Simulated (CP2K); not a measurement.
## Core excitations of fluorosilane

Where do the core excitations of fluorosilane lie (Si L₂,₃ and F K edges), and which settings decide that?

Method: linear-response TDDFT with core-valence separation, all-electron GAPW, in CP2K 2026.2.

This is a report of a sequence of runs, with most program output left out.

## (1) Set-up

Bond lengths: F1–Si2 1.603 Å, Si2–H3 1.485 Å, Si2–H4 1.485 Å, Si2–H5 1.485 Å. Angles: F1–Si2–H3 109.2°, F1–Si2–H4 109.2°, F1–Si2–H5 109.2°, H3–Si2–H4 109.7°, H3–Si2–H5 109.7°, H4–Si2–H5 109.7°.

## (2) Geometry

The start structure is a rough guess, built from the bonding pattern.

File run.inp:

```
&GLOBAL
  PROJECT mol
  RUN_TYPE GEO_OPT
  PRINT_LEVEL LOW
  PREFERRED_DIAG_LIBRARY SCALAPACK
&END GLOBAL
&MOTION
  &GEO_OPT
    OPTIMIZER BFGS
    MAX_ITER 60
    MAX_FORCE 6.0E-4
    MAX_DR 6.0E-3
    RMS_DR 3.0E-3
  &END GEO_OPT
&END MOTION
&FORCE_EVAL
  &DFT
    BASIS_SET_FILE_NAME BASIS_MOLOPT_UZH
    POTENTIAL_FILE_NAME POTENTIAL_UZH
    CHARGE 0
    &MGRID
      CUTOFF 320
      REL_CUTOFF 40
    &END MGRID
    &SCF
      EPS_SCF 1.0E-6
      MAX_SCF 60
    &END SCF
    &XC
      &XC_FUNCTIONAL PBE
      &END XC_FUNCTIONAL
    &END XC
  &END DFT
  &SUBSYS
    &CELL
      ABC 10 10 10
      PERIODIC XYZ
    &END CELL
    &TOPOLOGY
      &CENTER_COORDINATES
      &END CENTER_COORDINATES
    &END TOPOLOGY
    &COORD
      F     1.557500   -0.034800   -0.237000
      Si   -0.026900    0.000600    0.004100
      H    -0.518300    1.390100   -0.177900
      H    -0.321700   -0.458100    1.385400
      H    -0.690600   -0.897800   -0.974500
    &END COORD
    &KIND F
      BASIS_SET TZV2P-MOLOPT-PBE-GTH-q7
      POTENTIAL GTH-PBE-q7
    &END KIND
    &KIND Si
      BASIS_SET TZV2P-MOLOPT-PBE-GTH-q4
      POTENTIAL GTH-PBE-q4
    &END KIND
    &KIND H
      BASIS_SET TZV2P-MOLOPT-PBE-GTH-q1
      POTENTIAL GTH-PBE-q1
    &END KIND
  &END SUBSYS
&END FORCE_EVAL
```

The run is started by

```
OMP_NUM_THREADS=2 cp2k.psmp -i run.inp -o run.out
```

Run time: 46 s. Hardware: 2 threads of Arm Neoverse V1, shared host; peak memory 0.59 GiB.

The optimisation converged. Bond lengths (Å): F1–Si2 1.610, Si–H 1.486.

## (3) Si L₂,₃ edge, PBEh(45%), aug-pc-2

One atom of each bonding pattern is excited: Si2 (bonded to F and 3 H).

File run.inp:

```
&GLOBAL
  PROJECT mol
  RUN_TYPE ENERGY
  PRINT_LEVEL LOW
  PREFERRED_DIAG_LIBRARY SCALAPACK
&END GLOBAL
&FORCE_EVAL
  &DFT
    BASIS_SET_FILE_NAME EMSL_BASIS_SETS
    POTENTIAL_FILE_NAME POTENTIAL
    AUTO_BASIS RI_XAS MEDIUM
    CHARGE 0
    &MGRID
      CUTOFF 300
      REL_CUTOFF 50
      NGRIDS 5
    &END MGRID
    &QS
      METHOD GAPW
    &END QS
    &POISSON
      PERIODIC NONE
      PSOLVER WAVELET
    &END POISSON
    &SCF
      SCF_GUESS ATOMIC
      EPS_SCF 1.0E-07
      MAX_SCF 60
    &END SCF
    &RELATIVISTIC
      METHOD ZORA
      ZORA_TYPE MP
      TRANSFORMATION ATOM
    &END RELATIVISTIC
    &XC
      &XC_FUNCTIONAL
        &HYB_GGA_XC_PBEH
          _BETA 0.45
        &END HYB_GGA_XC_PBEH
      &END XC_FUNCTIONAL
      &HF
        FRACTION 0.45
        &MEMORY
          MAX_MEMORY 3600
        &END MEMORY
      &END HF
    &END XC
    &XAS_TDP
      &DONOR_STATES
        DEFINE_EXCITED BY_INDEX
        ATOM_LIST 2
        STATE_TYPES 2p
        N_SEARCH 6
        LOCALIZE
      &END DONOR_STATES
      TAMM_DANCOFF T
      N_EXCITED 16
      EXCITATIONS RCS_SINGLET
      EXCITATIONS RCS_TRIPLET
      SOC
      GRID Si 150 200
      &KERNEL
        RI_REGION 3
        &XC_FUNCTIONAL
          &HYB_GGA_XC_PBEH
            _BETA 0.45
          &END HYB_GGA_XC_PBEH
        &END XC_FUNCTIONAL
        &EXACT_EXCHANGE
          FRACTION 0.45
        &END EXACT_EXCHANGE
      &END KERNEL
    &END XAS_TDP
    &LOCALIZE
    &END LOCALIZE
  &END DFT
  &SUBSYS
    &CELL
      ABC 11 11 11
      PERIODIC NONE
    &END CELL
    &TOPOLOGY
      &CENTER_COORDINATES
      &END CENTER_COORDINATES
    &END TOPOLOGY
    &COORD
      F     1.545869   -0.032959   -0.251552
      Si   -0.042648    0.001038    0.007274
      H    -0.512795    1.399246   -0.175284
      H    -0.299915   -0.461863    1.396172
      H    -0.690511   -0.905463   -0.976610
    &END COORD
    &KIND F
      BASIS_SET aug-pc-2
      POTENTIAL ALL
    &END KIND
    &KIND Si
      BASIS_SET aug-pc-2
      POTENTIAL ALL
    &END KIND
    &KIND H
      BASIS_SET aug-pc-2
      POTENTIAL ALL
    &END KIND
  &END SUBSYS
&END FORCE_EVAL
```

Wall time 2.2 min (2 threads); peak memory 1.7 GiB.

165 basis functions. The leading line of an atom is its first one with 35 % of the strongest within 2.5 eV of its lowest line over the strength cut. The first lines with a strength over 0.0003, states within 0.01 eV together:

| atom | energy (eV) | states | strength, one atom |
| --- | --- | --- | --- |
| Si2 (bonded to F and 3 H) | 100.44 | 3 | 0.0003 |
|  | 100.60 | 2 | 0.0055 |
|  | 100.76 | 1 | 0.0018 |
|  | 101.15 | 2 | 0.0059 |
|  | 101.39 | 1 | 0.0051 |
|  | 102.31 | 1 | 0.0006 |
|  | 102.37 | 2 | 0.0018 |

Broadened with Gaussians of full width 0.5 eV, alike atoms added (oscillator strength per eV; rows of zeros left out):

```csv
E (eV),sum
100.25,0.003
100.50,0.011
100.75,0.014
101.00,0.014
101.25,0.018
101.50,0.011
101.75,0.003
102.00,0.010
102.25,0.048
102.50,0.076
102.75,0.066
103.00,0.074
103.25,0.040
103.50,0.007
103.75,0.001
104.00,0.004
104.25,0.014
104.50,0.026
104.75,0.028
105.00,0.029
105.25,0.027
105.50,0.022
105.75,0.014
106.00,0.011
106.25,0.006
106.50,0.002
106.75,0.002
107.00,0.001
107.25,0.001
```

## (4) GW2X correction, Si L₂,₃ edge

Changed: GW2X switched on. The orbitals of the earlier run with this functional and basis are copied in, so most of the SCF is skipped.

run.inp, as its differences from that of step 3:

```diff
@@ -25,3 +25,3 @@
     &SCF
-      SCF_GUESS ATOMIC
+      SCF_GUESS RESTART
       EPS_SCF 1.0E-07
@@ -72,2 +72,4 @@
       &END KERNEL
+      &GW2X
+      &END GW2X
     &END XAS_TDP
```

Wall time 2 min (2 threads); peak memory 1.8 GiB; 65 s of CPU time.

The closing ENERGY line (-391.194 Ha) differs from the SCF total energy (-392.026 Ha); it is printed after the GW2X step and isn't used here.

The lowest line over the strength cut lies at 103.93 eV, against 100.44 eV (PBEh(45%), aug-pc-2).

Core ionisation energies at this level: Si2 108.10/108.14/108.73 eV; the 2p½ level lies 0.61 eV above the 2p3/2 pair.

## (5) F K edge, PBEh(45%), aug-pc-2

One atom of each bonding pattern is excited: F1 (bonded to Si).

run.inp, as its differences from that of step 4:

```diff
@@ -25,3 +25,3 @@
     &SCF
-      SCF_GUESS RESTART
+      SCF_GUESS ATOMIC
       EPS_SCF 1.0E-07
@@ -29,7 +29,2 @@
     &END SCF
-    &RELATIVISTIC
-      METHOD ZORA
-      ZORA_TYPE MP
-      TRANSFORMATION ATOM
-    &END RELATIVISTIC
     &XC
@@ -50,4 +45,4 @@
         DEFINE_EXCITED BY_INDEX
-        ATOM_LIST 2
-        STATE_TYPES 2p
+        ATOM_LIST 1
+        STATE_TYPES 1s
         N_SEARCH 6
@@ -56,7 +51,4 @@
       TAMM_DANCOFF T
-      N_EXCITED 16
-      EXCITATIONS RCS_SINGLET
-      EXCITATIONS RCS_TRIPLET
-      SOC
-      GRID Si 150 200
+      N_EXCITED 30
+      GRID F 150 200
       &KERNEL
@@ -72,4 +64,2 @@
       &END KERNEL
-      &GW2X
-      &END GW2X
     &END XAS_TDP
```

Run time: 54 s. Hardware: 2 threads; peak memory 1.8 GiB.

165 basis functions. The leading line of an atom is its first one with 35 % of the strongest within 2.5 eV of its lowest line over the strength cut. The first lines with a strength over 0.0015, states within 0.01 eV together:

| atom | energy (eV) | states | strength, one atom |
| --- | --- | --- | --- |
| F1 (bonded to Si) | 681.46 | 1 | 0.0098 |
|  | 683.22 | 1 | 0.0041 |
|  | 683.44 | 2 | 0.0147 |
|  | 684.27 | 1 | 0.0023 |
|  | 685.10 | 2 | 0.0099 |
|  | 685.31 | 1 | 0.0022 |
|  | 685.33 | 1 | 0.0021 |

On this uncorrected scale the thresholds (GW2X ionisation energy less its shift, from the run below) lie at F1 684.8 eV; lines above them are discretised continuum.

Broadened with Gaussians of full width 0.5 eV, alike atoms added (oscillator strength per eV; rows of zeros left out):

```
E (eV)    sum
681.00  0.002
681.25  0.011
681.50  0.018
681.75  0.007
682.00  0.001
682.75  0.001
683.00  0.008
683.25  0.026
683.50  0.030
683.75  0.010
684.00  0.003
684.25  0.005
684.50  0.003
684.75  0.006
685.00  0.021
685.25  0.027
685.50  0.014
685.75  0.003
686.50  0.002
686.75  0.004
687.00  0.002
687.25  0.002
687.50  0.005
687.75  0.003
688.00  0.003
688.25  0.007
688.50  0.008
688.75  0.010
689.00  0.010
689.25  0.009
689.50  0.004
689.75  0.001
690.00  0.001
690.25  0.002
```

## (6) GW2X correction, F K edge

Changed: GW2X switched on. The orbitals of the earlier run with this functional and basis are copied in, so most of the SCF is skipped.

run.inp, as its differences from that of step 5:

```diff
@@ -25,3 +25,3 @@
     &SCF
-      SCF_GUESS ATOMIC
+      SCF_GUESS RESTART
       EPS_SCF 1.0E-07
@@ -64,2 +64,4 @@
       &END KERNEL
+      &GW2X
+      &END GW2X
     &END XAS_TDP
```

It took 26 s on 2 threads; peak memory 1.7 GiB.

The closing ENERGY line (-390.223 Ha) differs from the SCF total energy (-391.053 Ha); it is printed after the GW2X step and isn't used here.

Against PBEh(45%) in aug-pc-2, the leading line moves by +5.34 eV, to 686.80 eV.

| atom | GW2X shift (eV) | core ionisation energy (eV) | leading line (eV) | term value (eV) |
| --- | --- | --- | --- | --- |
| F1 | 5.34 | 690.15 | 686.80 | 3.35 |

## (7) Another functional, F K edge

Changed: functional from PBEh(45%) to BHandHLYP.

run.inp, as its differences from that of step 5:

```diff
@@ -31,8 +31,7 @@
       &XC_FUNCTIONAL
-        &HYB_GGA_XC_PBEH
-          _BETA 0.45
-        &END HYB_GGA_XC_PBEH
+        &HYB_GGA_XC_BHANDHLYP
+        &END HYB_GGA_XC_BHANDHLYP
       &END XC_FUNCTIONAL
       &HF
-        FRACTION 0.45
+        FRACTION 0.5
         &MEMORY
@@ -56,8 +55,7 @@
         &XC_FUNCTIONAL
-          &HYB_GGA_XC_PBEH
-            _BETA 0.45
-          &END HYB_GGA_XC_PBEH
+          &HYB_GGA_XC_BHANDHLYP
+          &END HYB_GGA_XC_BHANDHLYP
         &END XC_FUNCTIONAL
         &EXACT_EXCHANGE
-          FRACTION 0.45
+          FRACTION 0.5
         &END EXACT_EXCHANGE
```

It took 91 s on 2 threads; peak memory 1.8 GiB; 98 s of CPU time.

Against PBEh(45%) in aug-pc-2, the leading line moves by +3.11 eV, to 684.57 eV.

## (8) Another functional, Si L₂,₃ edge

Changed: functional from PBEh(45%) to BHandHLYP.

run.inp, as its differences from that of step 3:

```diff
@@ -36,8 +36,7 @@
       &XC_FUNCTIONAL
-        &HYB_GGA_XC_PBEH
-          _BETA 0.45
-        &END HYB_GGA_XC_PBEH
+        &HYB_GGA_XC_BHANDHLYP
+        &END HYB_GGA_XC_BHANDHLYP
       &END XC_FUNCTIONAL
       &HF
-        FRACTION 0.45
+        FRACTION 0.5
         &MEMORY
@@ -64,8 +63,7 @@
         &XC_FUNCTIONAL
-          &HYB_GGA_XC_PBEH
-            _BETA 0.45
-          &END HYB_GGA_XC_PBEH
+          &HYB_GGA_XC_BHANDHLYP
+          &END HYB_GGA_XC_BHANDHLYP
         &END XC_FUNCTIONAL
         &EXACT_EXCHANGE
-          FRACTION 0.45
+          FRACTION 0.5
         &END EXACT_EXCHANGE
```

The job ended after 77 s (2 threads; peak memory 1.7 GiB).

The lowest line over the strength cut lies at 101.50 eV, against 100.44 eV (PBEh(45%), aug-pc-2).

## (9) Another functional, F K edge

Changed: functional from PBEh(45%) to PBE0.

run.inp, as its differences from that of step 5:

```diff
@@ -32,3 +32,2 @@
         &HYB_GGA_XC_PBEH
-          _BETA 0.45
         &END HYB_GGA_XC_PBEH
@@ -36,3 +35,3 @@
       &HF
-        FRACTION 0.45
+        FRACTION 0.25
         &MEMORY
@@ -57,3 +56,2 @@
           &HYB_GGA_XC_PBEH
-            _BETA 0.45
           &END HYB_GGA_XC_PBEH
@@ -61,3 +59,3 @@
         &EXACT_EXCHANGE
-          FRACTION 0.45
+          FRACTION 0.25
         &END EXACT_EXCHANGE
```

The job ended after 45 s (2 threads; peak memory 1.8 GiB; 75 s of CPU time).

Against PBEh(45%) in aug-pc-2, the leading line moves by -9.99 eV, to 671.47 eV; the strength of F1's goes from 0.0098 to 0.0058. The next line of F1 over the strength cut lies 1.23 eV higher, against 1.76.

## (10) Another basis, Si L₂,₃ edge

Changed: basis from aug-pc-2 to aug-pc-1.

run.inp, as its differences from that of step 3:

```diff
@@ -93,3 +93,3 @@
     &KIND F
-      BASIS_SET aug-pc-2
+      BASIS_SET aug-pc-1
       POTENTIAL ALL
@@ -97,3 +97,3 @@
     &KIND Si
-      BASIS_SET aug-pc-2
+      BASIS_SET aug-pc-1
       POTENTIAL ALL
@@ -101,3 +101,3 @@
     &KIND H
-      BASIS_SET aug-pc-2
+      BASIS_SET aug-pc-1
       POTENTIAL ALL
```

Run time: 64 s. Hardware: 2 threads; peak memory 1.1 GiB; 65 s of CPU time.

The lowest line over the strength cut lies at 100.96 eV, against 100.44 eV (PBEh(45%), aug-pc-2).

| atom | energy (eV) | states | strength, one atom |
| --- | --- | --- | --- |
| Si2 (bonded to F and 3 H) | 100.96 | 2 | 0.0047 |
|  | 101.13 | 1 | 0.0009 |
|  | 101.52 | 2 | 0.0045 |
|  | 101.77 | 1 | 0.0029 |

## (11) The Si L₂,₃ edge level by level

```
           level  exact exchange (%)  Si2 (eV)
       PBEh(45%)                  45     101.2
       BHandHLYP                  50     102.3
PBEh(45%) + GW2X                  45     104.6
```

First maxima of the broadened partial spectra.

## (12) The F K edge level by level

| level | exact exchange (%) | F1 (eV) |
| --- | --- | --- |
| PBE0 | 25 | 671.47 |
| PBEh(45%) | 45 | 681.46 |
| BHandHLYP | 50 | 684.57 |
| PBEh(45%) + GW2X | 45 | 686.80 |

Leading lines.

## (13) Outcome

| Property | Result |
| --- | --- |
| F 1s ionisation energy, PBEh(45%) + GW2X | F1 690.15 eV |
| Si L₂,₃ edge, leading lines, PBEh(45%) + GW2X | Si2 105.73 eV |
| F K edge, leading lines, PBEh(45%) + GW2X | F1 686.80 eV |

In words: At the F K edge the leading line of F1 moves from 671.5 eV (PBE0) to 684.6 eV (BHandHLYP); with GW2X it lies at 686.8 eV (PBEh(45%)). Lines are vertical, at one geometry, with no vibrational structure. GW2X ionisation energies and lines can be off by 1 to 2 eV either way, and a good line position may hide errors that cancel. Rydberg lines, and the discretised continuum above threshold, depend on the basis and the box.

[Logs are printed without paths, hosts, clocks, repeated set-up lines and the standing remarks that a program may print on its own settings, such as how far it seeks lower states.]

[Hosts, paths, dates, database ids (printed as entryN), source tags and the programs' standing remarks are cut or masked in the printed files.]
